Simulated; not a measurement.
## Scatterers in a linear Os chain

Aim: how strongly do single defects scatter electrons in this chain?

Calculated with an electronic-structure code; DFT PBE, plane waves, PAW; relaxation of a chain's period, in the first sound run; inputs show where later runs differ.

**1. The starting structure**

The cell holds 1 atom: 1 Os. Cell: a = 7.500 Å, b = 7.500 Å, c = 2.678 Å, α = 90.0°, β = 90.0°, γ = 90.0°. Vacuum lies along a and b. The structure's axis is c.

**2. The relaxed wire**

Band widths follow the bond lengths, so the chain is relaxed first. The atoms and the third cell vector are free; the box across stays fixed as vacuum. Moments are seeded so that a magnetic state can form if it lies lower. A Fermi-Dirac smearing is set since the result may be a metal. The pressure printed is a third of the stress's trace over the whole box, vacuum included; only the stress along the axis is relaxed.

input.yaml reads:

```yaml
crystal:
  lattice:
    - [7.5, 0.0, 0.0]
    - [0.0, 7.5, 0.0]
    - [0.0, 0.0, 2.6784]
  atoms:
    - { symbol: Os, position: [0.5, 0.5, 0.0], spin: 1.5 }
magnetization:
  spin_polarized: true
kpoints:
  mp_grid: { grid: [1, 1, 30] }
scf:
  occupations: { method: fermi_dirac, width: 0.05 }
hamiltonian:
  xc: pbe
relax:
  cell: { fix: [a, b, alpha, beta, gamma] }
  max_steps: 60
```

The run is started by

```bash
$ dft run input.yaml --threads 4 --pin off --max-ram 8192MiB --backend cpu --events-out ev --progress --plain --runs-dir out
```

Numbers of over 12 decimals in the logs are rounded to 6 here.

Log:

```text
Engine: dft, x86_64-unknown-linux-gnu
Pseudopotentials: kind: paw
Pseudopotential: Os, paw, valence charge 16, recommended cutoff 420 eV (normal), Os.paw
Functional definition: PBE
  parameter kappa = 0.804
  parameter beta = 0.066725
  exchange = pbe_x(kappa = kappa, mu = beta*pi^2/3)
  correlation = pbe_c(beta = beta)
Crystal: 1 atoms, lattice volume = 150.660 Å³
Basis set: ecut = 420 eV, 3009 PW (Γ), exchange–correlation on 108×108×36 points (8 copies of the dense FFT grid, shifted against one another)
Bands: 13, of which v1, the nominal top of the filled ones, is band 8 counted from 1 (7 counted from 0)
Symmetry: 16 space group operations
Space group: P4/mmm (ITA 123), of the structure as read, at distance tolerance 5.3e-5 Å
Magnetic group: BNS 123.339 (UNI 999), of the structure as read, at distance tolerance 5.3e-5 Å
k-points: 16 of 30
Non-local potential: Os, projectors of the file, l = 0: 3, l = 1: 2, l = 2: 2, l = 3: 1
PAW form: soft (Blöchl's): semilocal exchange-correlation on the pseudo side does not see the compensation charge
PAW one-centre angular grid: Os, 590 points (default); XC on 64 Gauss nodes
Initial density: superposition of atomic densities (neutral atoms: chi_scale 0, normalization atom)
Starting moments: Σ|m| = 1.5 μB on 1 of 1 site
Initial wavefunctions: pseudopotential atomic-orbital guess
Functional: x = pbe(κ = 0.804, μ = 0.219515), c = pbe(β = 0.066725)
iter 1 solved again at ethr=9.52e-4 eV; its pass at ethr=3.10e-3 eV (dr2=1.52e-1 eV) is discarded
SCF iter   1: F=—  HF=-11378.372534 eV  |F-HF|=—  |Δ(HF+E_count)|=         —  Δρ=1.26e-2 (↑1.26e-2 ↓1.26e-2)  dr2=1.55e-1  dr2_m=1.95e-1  M=1.804 μB ∫|m|=1.805 μB  β_m=0.30  ethr=9.52e-4  ⟨swp⟩=1.0  Hψ=2948  notcnv=0
Mixer restart at iter 1: flushing history
preconditioner: auto → LDOS  [metal: Δε(μ)=0.020 eV  Ē_g=5.087 eV  σ=0.050 eV  W_gap=0.10  n_scr=20 (ndim 8)  ℏωp=8.6 eV  f_vac=0.656  D(μ)=3.67/eV (n_scr^D=20)]
spin=Collinear: LDOS preconditioning applied to the charge; magnetization (m = ρ↑ − ρ↓) channel mixes plain (no charge-response kernel on spin).
SCF iter   2: F=—  HF=-11378.656697 eV  |F-HF|=—  |Δ(HF+E_count)|=         —  Δρ=1.73e-2 (↑1.28e-2 ↓1.73e-2)  dr2=9.83e-2  dr2_m=2.98e-1  M=2.476 μB ∫|m|=2.478 μB  β_m=1.00  ethr=9.52e-4  ⟨swp⟩=2.1  Hψ=532  notcnv=0
Mixer restart at iter 2: flushing history
SCF iter   3: F=—  HF=-11378.719938 eV  |F-HF|=—  |Δ(HF+E_count)|=   6.32e-2  Δρ=2.18e-3 (↑2.05e-3 ↓2.18e-3)  dr2=1.80e-2  dr2_m=2.17e-3  M=2.495 μB ∫|m|=2.499 μB  β_m=0.30  ethr=3.13e-4  ⟨swp⟩=3.1  Hψ=1038  notcnv=0
SCF iter   4: F=—  HF=-11378.724158 eV  |F-HF|=—  |Δ(HF+E_count)|=   4.22e-3  Δρ=1.74e-3 (↑1.31e-3 ↓1.74e-3)  dr2=8.83e-3  dr2_m=1.32e-3  M=2.525 μB ∫|m|=2.529 μB  β_m=0.55  ethr=1.13e-4  ⟨swp⟩=2.0  Hψ=593  notcnv=0
SCF iter   5: F=—  HF=-11378.732137 eV  |F-HF|=—  |Δ(HF+E_count)|=   7.98e-3  Δρ=1.40e-3 (↑7.99e-4 ↓1.40e-3)  dr2=1.94e-3  dr2_m=1.08e-3  M=2.591 μB ∫|m|=2.594 μB  β_m=0.74  ethr=5.52e-5  ⟨swp⟩=2.2  Hψ=697  notcnv=0  defer=2
SCF iter   6: F=—  HF=-11378.735812 eV  |F-HF|=—  |Δ(HF+E_count)|=   3.67e-3  Δρ=8.50e-4 (↑2.37e-4 ↓8.50e-4)  dr2=2.96e-4  dr2_m=3.33e-4  M=2.639 μB ∫|m|=2.643 μB  β_m=0.89  ethr=1.21e-5  ⟨swp⟩=2.0  Hψ=800  notcnv=0  defer=3
SCF iter   7: F=—  HF=-11378.736778 eV  |F-HF|=—  |Δ(HF+E_count)|=   9.66e-4  Δρ=4.87e-4 (↑8.41e-5 ↓4.87e-4)  dr2=1.20e-4  dr2_m=9.66e-5  M=2.644 μB ∫|m|=2.648 μB  β_m=0.94  ethr=1.85e-6  ⟨swp⟩=2.0  Hψ=813  notcnv=0  defer=3
SCF iter   8: F=—  HF=-11378.737088 eV  |F-HF|=—  |Δ(HF+E_count)|=   3.10e-4  Δρ=1.22e-4 (↑1.22e-4 ↓1.21e-4)  dr2=3.58e-5  dr2_m=1.07e-5  M=2.641 μB ∫|m|=2.645 μB  β_m=0.95  ethr=7.51e-7  ⟨swp⟩=2.0  Hψ=752  notcnv=0  defer=3
SCF iter   9: F=—  HF=-11378.737081 eV  |F-HF|=—  |Δ(HF+E_count)|=   6.82e-6  Δρ=5.22e-5 (↑3.02e-5 ↓5.22e-5)  dr2=3.26e-6  dr2_m=1.49e-6  M=2.640 μB ∫|m|=2.644 μB  β_m=0.97  ethr=2.24e-7  ⟨swp⟩=2.0  Hψ=695  notcnv=0  defer=3
SCF iter  10: F=—  HF=-11378.737080 eV  |F-HF|=—  |Δ(HF+E_count)|=   4.04e-7  Δρ=4.33e-5 (↑1.20e-5 ↓4.33e-5)  dr2=8.16e-7  dr2_m=7.61e-7  M=2.640 μB ∫|m|=2.644 μB  β_m=0.99  ethr=2.04e-8  ⟨swp⟩=2.1  Hψ=682  notcnv=0  defer=3
SCF iter  11: F=—  HF=-11378.737082 eV  |F-HF|=—  |Δ(HF+E_count)|=   1.38e-6  Δρ=1.13e-5 (↑2.28e-6 ↓1.13e-5)  dr2=5.40e-8  dr2_m=4.32e-8  M=2.640 μB ∫|m|=2.644 μB  β_m=0.87  ethr=5.10e-9  ⟨swp⟩=2.0  Hψ=700  notcnv=0  defer=3
SCF iter  12: F=—  HF=-11378.737082 eV  |F-HF|=—  |Δ(HF+E_count)|=   1.53e-8  Δρ=7.26e-6 (↑8.15e-7 ↓7.26e-6)  dr2=2.12e-8  dr2_m=1.83e-8  M=2.640 μB ∫|m|=2.644 μB  β_m=0.93  ethr=3.38e-10  ⟨swp⟩=2.0  Hψ=1358  notcnv=0
SCF iter  13: F=-11378.737082 eV  HF=-11378.737082 eV  |F-HF|=8.75e-10  |Δ(HF+E_count)|=   5.60e-8  Δρ=1.37e-6 (↑7.71e-8 ↓1.37e-6)  dr2=7.76e-10  dr2_m=6.31e-10  M=2.640 μB ∫|m|=2.644 μB  ethr=1.33e-10  ⟨swp⟩=3.7  Hψ=1089  notcnv=0
SCF 1 converged in 13 iterations: F = -11378.737082 eV  dr2 = 7.76e-10
  greatest PAW one-centre occupation: 1.000 electrons in one spin orbital (limit 2), on the Os atom at site 0 (counted from 0), in its partial waves of l = 0
relax step   1: F+E_penalty+E_count = -11378.73708192 eV  Δ(F+E_penalty+E_count) = +0.000e0 eV  max|allowed force component| = 0.000e0 eV/Å  Δτ_max = 0.0000 Å  P = -2.752 GPa  Ω = 150.660 Å³  fix = [a, b, alpha, beta, gamma]  reactions: a -0.156, b -0.156 GPa  (13 SCF iters, dr2 threshold 1.00e-7 eV, accepted)
Crystal: 1 atoms, lattice volume = 143.315 Å³
Basis set: ecut = 420 eV, 2817 PW (Γ), exchange–correlation on 108×108×36 points (8 copies of the dense FFT grid, shifted against one another)
Initial density: handed on by an earlier stage of this run
Starting moments: Σ|m| = 1.5 μB on 1 of 1 site; this step starts from the density that it was given
Initial wavefunctions: those handed on with the density
iter 1 solved again at ethr=3.37e-5 eV; its pass at ethr=3.10e-3 eV (dr2=5.39e-3 eV) is discarded
SCF iter   1: F=—  HF=-11379.103122 eV  |F-HF|=—  |Δ(HF+E_count)|=         —  Δρ=4.92e-3 (↑4.92e-3 ↓3.79e-3)  dr2=5.44e-3  dr2_m=2.20e-2  M=2.328 μB ∫|m|=2.332 μB  β_m=0.30  ethr=3.37e-5  ⟨swp⟩=1.2  Hψ=3027  notcnv=0
preconditioner: auto → LDOS  [metal: Δε(μ)=0.011 eV  Ē_g=5.666 eV  σ=0.050 eV  W_gap=0.05  n_scr=20 (ndim 8)  ℏωp=8.8 eV  f_vac=0.670  D(μ)=2.27/eV (n_scr^D=12)]
spin=Collinear: LDOS preconditioning applied to the charge; magnetization (m = ρ↑ − ρ↓) channel mixes plain (no charge-response kernel on spin).
[...]
relax step   4: F+E_penalty+E_count = -11379.57638001 eV  Δ(F+E_penalty+E_count) = -1.764e-1 eV  max|allowed force component| = 0.000e0 eV/Å  Δτ_max = 0.0000 Å  P = -0.511 GPa  Ω = 128.626 Å³  energy of the carried Pulay correction = +7.494e-4 eV  fix = [a, b, alpha, beta, gamma]  reactions: a -0.150, b -0.150 GPa  (9 SCF iters, dr2 threshold 1.00e-7 eV, accepted)
[...]
relax step   5: F+E_penalty+E_count = -11379.59964556 eV  Δ(F+E_penalty+E_count) = -2.327e-2 eV  max|allowed force component| = 0.000e0 eV/Å  Δτ_max = 0.0000 Å  P = -0.353 GPa  Ω = 126.726 Å³  energy of the carried Pulay correction = +8.208e-4 eV  fix = [a, b, alpha, beta, gamma]  reactions: a -0.145, b -0.145 GPa  (16 SCF iters, dr2 threshold 1.00e-7 eV, accepted)
[...]
relax step   6: F+E_penalty+E_count = -11379.56734248 eV  Δ(F+E_penalty+E_count) = +3.230e-2 eV  max|allowed force component| = 0.000e0 eV/Å  Δτ_max = 0.0000 Å  P = +1.334 GPa  Ω = 123.556 Å³  energy of the carried Pulay correction = +9.425e-4 eV  fix = [a, b, alpha, beta, gamma]  (9 SCF iters, dr2 threshold 1.00e-7 eV, rejected (line search))
[...]
relax step   7: F+E_penalty+E_count = -11379.60096735 eV  Δ(F+E_penalty+E_count) = -1.322e-3 eV  max|allowed force component| = 0.000e0 eV/Å  Δτ_max = 0.0000 Å  P = -0.127 GPa  Ω = 126.244 Å³  energy of the carried Pulay correction = +8.391e-4 eV  fix = [a, b, alpha, beta, gamma]  reactions: a -0.145, b -0.145 GPa  (12 SCF iters, accepted)
[...]
relax step   8: F+E_penalty+E_count = -11379.60098779 eV  Δ(F+E_penalty+E_count) = -2.044e-5 eV  max|allowed force component| = 0.000e0 eV/Å  Δτ_max = 0.0000 Å  P = -0.096 GPa  Ω = 126.179 Å³  energy of the carried Pulay correction = +8.415e-4 eV  fix = [a, b, alpha, beta, gamma]  reactions: a -0.145, b -0.145 GPa  (7 SCF iters, dr2 threshold 2.08e-8 eV, accepted)
Basis set: ecut = 420 eV, 2463 PW (Γ), exchange–correlation on 108×108×30 points (8 copies of the dense FFT grid, shifted against one another)
Initial wavefunctions: pseudopotential atomic-orbital guess (no wavefunctions were taken with the density)
iter 1 solved again at ethr=8.25e-8 eV; its pass at ethr=3.10e-3 eV (dr2=1.32e-5 eV) is discarded
SCF iter   1: F=—  HF=-11379.599815 eV  |F-HF|=—  |Δ(HF+E_count)|=         —  Δρ=9.45e-5 (↑9.45e-5 ↓9.45e-5)  dr2=7.45e-6  dr2_m=1.13e-12  M=0.000 μB ∫|m|=0.000 μB  β_m=0.65  ethr=8.25e-8  ⟨swp⟩=3.8  Hψ=3688  notcnv=0
preconditioner: auto → Resta (q_TF=auto, 1.934 Å⁻¹)  ε∞=2.9  [insulator: Δε(μ)=0.148 eV  Ē_g=6.764 eV  σ=0.050 eV  W_gap=0.63  n_scr=20 (ndim 8)  ℏωp=9.3 eV  f_vac=0.674  D(μ)=2.40/eV (n_scr^D=12)  ε∞_Penn≈2.9  vacuum switching on, ρ_ref=3.3e-3 e/Å³]
spin=Collinear: Resta preconditioning applied to the charge; magnetization (m = ρ↑ − ρ↓) channel mixes plain (no charge-response kernel on spin).
SCF iter   2: F=—  HF=-11379.599820 eV  |F-HF|=—  |Δ(HF+E_count)|=   5.15e-6  Δρ=3.44e-5 (↑3.44e-5 ↓3.43e-5)  dr2=1.04e-6  dr2_m=2.01e-12  M=0.000 μB ∫|m|=0.000 μB  β_m=0.54  ethr=4.66e-8  ⟨swp⟩=2.7  Hψ=682  notcnv=0
SCF iter   3: F=—  HF=-11379.599822 eV  |F-HF|=—  |Δ(HF+E_count)|=   1.92e-6  Δρ=1.60e-5 (↑1.60e-5 ↓1.60e-5)  dr2=2.43e-7  dr2_m=1.79e-12  M=0.000 μB ∫|m|=0.000 μB  β_m=0.77  ethr=6.52e-9  ⟨swp⟩=2.3  Hψ=524  notcnv=0
SCF iter   4: F=—  HF=-11379.599823 eV  |F-HF|=—  |Δ(HF+E_count)|=   1.06e-6  Δρ=1.80e-6 (↑1.80e-6 ↓1.76e-6)  dr2=2.49e-8  dr2_m=5.79e-13  M=0.000 μB ∫|m|=0.000 μB  β_m=0.89  ethr=1.52e-9  ⟨swp⟩=2.0  Hψ=546  notcnv=0
SCF iter   5: F=—  HF=-11379.599823 eV  |F-HF|=—  |Δ(HF+E_count)|=   7.09e-8  Δρ=1.94e-7 (↑1.94e-7 ↓1.93e-7)  dr2=1.91e-10  dr2_m=1.63e-13  M=0.000 μB ∫|m|=0.000 μB  β_m=0.94  ethr=1.56e-10  ⟨swp⟩=2.9  Hψ=707  notcnv=0
SCF iter   6: F=—  HF=-11379.599823 eV  |F-HF|=—  |Δ(HF+E_count)|=   9.48e-9  Δρ=9.38e-8 (↑7.92e-8 ↓9.38e-8)  dr2=4.04e-11  dr2_m=1.15e-13  M=0.000 μB ∫|m|=0.000 μB  β_m=0.97  ethr=1.20e-12  ⟨swp⟩=2.1  Hψ=544  notcnv=0
SCF iter   7: F=—  HF=-11379.599823 eV  |F-HF|=—  |Δ(HF+E_count)|=  1.35e-10  Δρ=1.47e-8 (↑8.16e-9 ↓1.47e-8)  dr2=6.11e-13  dr2_m=4.06e-14  M=0.000 μB ∫|m|=0.000 μB  β_m=0.99  ethr=1.00e-12  ⟨swp⟩=2.3  Hψ=531  notcnv=0
SCF iter   8: F=-11379.599823 eV  HF=-11379.599823 eV  |F-HF|=7.28e-12  |Δ(HF+E_count)|=  3.64e-12  Δρ=3.21e-9 (↑3.21e-9 ↓1.47e-9)  dr2=8.92e-15  dr2_m=3.59e-15  M=0.000 μB ∫|m|=0.000 μB  ethr=1.00e-12  ⟨swp⟩=3.7  Hψ=1410  notcnv=0
the starting moments were not kept: the SCF closed with an absolute magnetisation of 5.0e-7 μB, where they sum to 1.5 μB in size (1 site). That is at most 0.1 of that sum. Measured as dr2_m measures the in/out step, that magnetisation stands 8.0e-14 eV from none, at or under the dr2_threshold of 1.0e-11 eV: it is no larger than a step whose dr2_m would equal this threshold.
SCF 9 converged in 8 iterations: F = -11379.599823 eV  dr2 = 8.92e-15
relax step   9: F+E_penalty+E_count = -11379.59982341 eV  Δ(F+E_penalty+E_count) = +1.164e-3 eV  max|allowed force component| = 0.000e0 eV/Å  Δτ_max = 0.0000 Å  P = -0.096 GPa  Ω = 126.179 Å³  fix = [a, b, alpha, beta, gamma]  reactions: a -0.144, b -0.144 GPa  stress off target by 1.25e-3 GPa on what of the cell is left free  SCF on the basis re-selected at this cell (its energy is not comparable with the rows above)  (8 SCF iters)
basis re-selected at this cell: Δ(F+E_penalty+E_count) = +1.164e-3 eV, ΔP = -0.001 GPa vs the last step (what re-selecting the basis moved, of the pressure what is left beyond the Pulay correction that the steps carried, after the strain that the cell walked since its last selection, with what the two solves' SCF thresholds leave and, on support functions, any second-order correction that the steps lacked; it is no measure of the basis error at this ecutwfc). The dense FFT grid was sized anew with the basis: this SCF ran on 54×54×15 points, the steps before it on 54×54×18, so part of this shift can come from that change (see relax.cell in the input reference). [rest of the remark cut]
SCF converged after 8 iterations
Magnetization: 0.0000 μB (8.0000 up, 8.0000 down)
Absolute magnetization: 0.0000 μB (∫|ρ↑−ρ↓|, with the PAW one-centre terms)
Spin contamination: 0.0000 ħ² per cell (⟨S²⟩ above its minimum at these occupations)
Per-site moments (μB) at R_I (Å): [(3.2139708096667355e-7, 0.925311)]
Free energy (F): -11379.599823 eV
Harris-Foulkes:  -11379.599823 eV  (|F-HF|=7.28e-12)
Internal energy: -11379.579400 eV  (E = F + TS)
E sigma→0 (E₀):  -11379.589612 eV
Entropy (-TS):   -0.020424 eV (-20.424 meV/atom)
Fermi energy:    -1.917093 eV
--- Per-component energies (eV) ---
  E_band       = -489.645845
  E_kinetic    = 561.054697
  E_local      = -4048.185796  (includes V_loc(G=0)·N_el)
  E_nonlocal   = 0.079251
  E_hartree    = 1742.766518
  E_xc         = -262.296664
  E_vxc        = -277.835237  (∫ρ·V_xc dr)
  E_paw        = -9012.357903  (= ΣΔE_a)
  E_vpaw       = -210.291730  (= ΣTr[D̂ρ^β])
  E_aug_tail   = -0.000070  (compensation charges beyond the density's cutoff)
  E_ewald      = -360.639432
  E_smearing   = -0.020424  (= −TS)
  E_closure    = 0.000000  (closes the sum)
  Σ components = -11379.599823   (vs F -11379.599823, Δ=0.00e0)
--- Forces (eV/Å), atoms counted from 1 ---
  atom   1  Os    -0.00000000    -0.00000000    -0.00000000
  max |Σ_I F_I| component: 7.57e-29 eV/Å
--- Stress (GPa, compression-positive) ---
       -0.143900       0.000000       0.000000
        0.000000      -0.143900       0.000000
        0.000000      -0.000000      -0.001249
  P = ⅓ Tr σ = -0.0963 GPa (-0.963 kbar)
--- Relaxed structure (8 steps of the walk, 7 accepted, 1 SCFs on fresh bases) ---
  F+E_penalty+E_count = -11379.59982341 eV   max|allowed force component| = 0.000e0 eV/Å   (the final SCF, on the basis selected at the relaxed cell)
  cell:  # Å, volume = 126.1787 Å³
    - [7.5, 0.0, 0.0]
    - [0.0, 7.5, 0.0]
    - [0.0, 0.0, 2.243177]
  atoms:
    - { symbol: Os, position: [0.5, 0.5, 0.0] }
```

Run time: 9 s. Hardware: 4 threads of Intel Xeon Platinum 8488C (Sapphire Rapids), shared host; peak memory 0.47 GiB; 31 s of CPU time.

The steps of the relaxation:

```csv
step,energy less that of the first step (eV),largest force component (eV/Å),pressure (GPa),volume (Å³)
1,0.0000,0.0000,-2.75,150.66
2,-0.3618,0.0000,-2.48,143.32
3,-0.6629,0.0000,-2.10,135.97
4,-0.8393,0.0000,-0.51,128.63
5,-0.8626,0.0000,-0.35,126.73
6,-0.8303,0.0000,1.33,123.56
7,-0.8639,0.0000,-0.13,126.24
8,-0.8639,0.0000,-0.10,126.18
9*,-0.8627,0.0000,-0.10,126.18
```

Relaxation steps marked * repeat the geometry before them on a plane-wave basis chosen anew for their cell, so energy and pressure can jump there. Relaxation step 6 was tried and not accepted.

```csv
cell as run,before,after,change
c (Å),2.678,2.243,-16.2 %
```

The relaxed structure:

```xyz
1
Lattice="7.5000 0.0000 0.0000 0.0000 7.5000 0.0000 0.0000 0.0000 2.2432" Properties=species:S:1:pos:R:3
Os    3.7500    3.7500    0.0000
```

This step gave:

```yaml
energy_at_zero_smearing: -11379.5896 eV
cell_length_along_the_wire: 2.243 Å
```

The cell's length comes to 2.243 Å with no moment. That is -16 % against the start, more than a small adjustment.

The cell shrank by 16.2 % in its periodic edges.

(Continued in part 2 of 5.)

[Logs are printed without paths, hosts, clocks, repeated set-up lines and the standing remarks that a program may print on its own settings, such as how far it seeks lower states.]

[Hosts, paths, dates, database ids (printed as entryN), source tags and the programs' standing remarks are cut or masked in the printed files.]
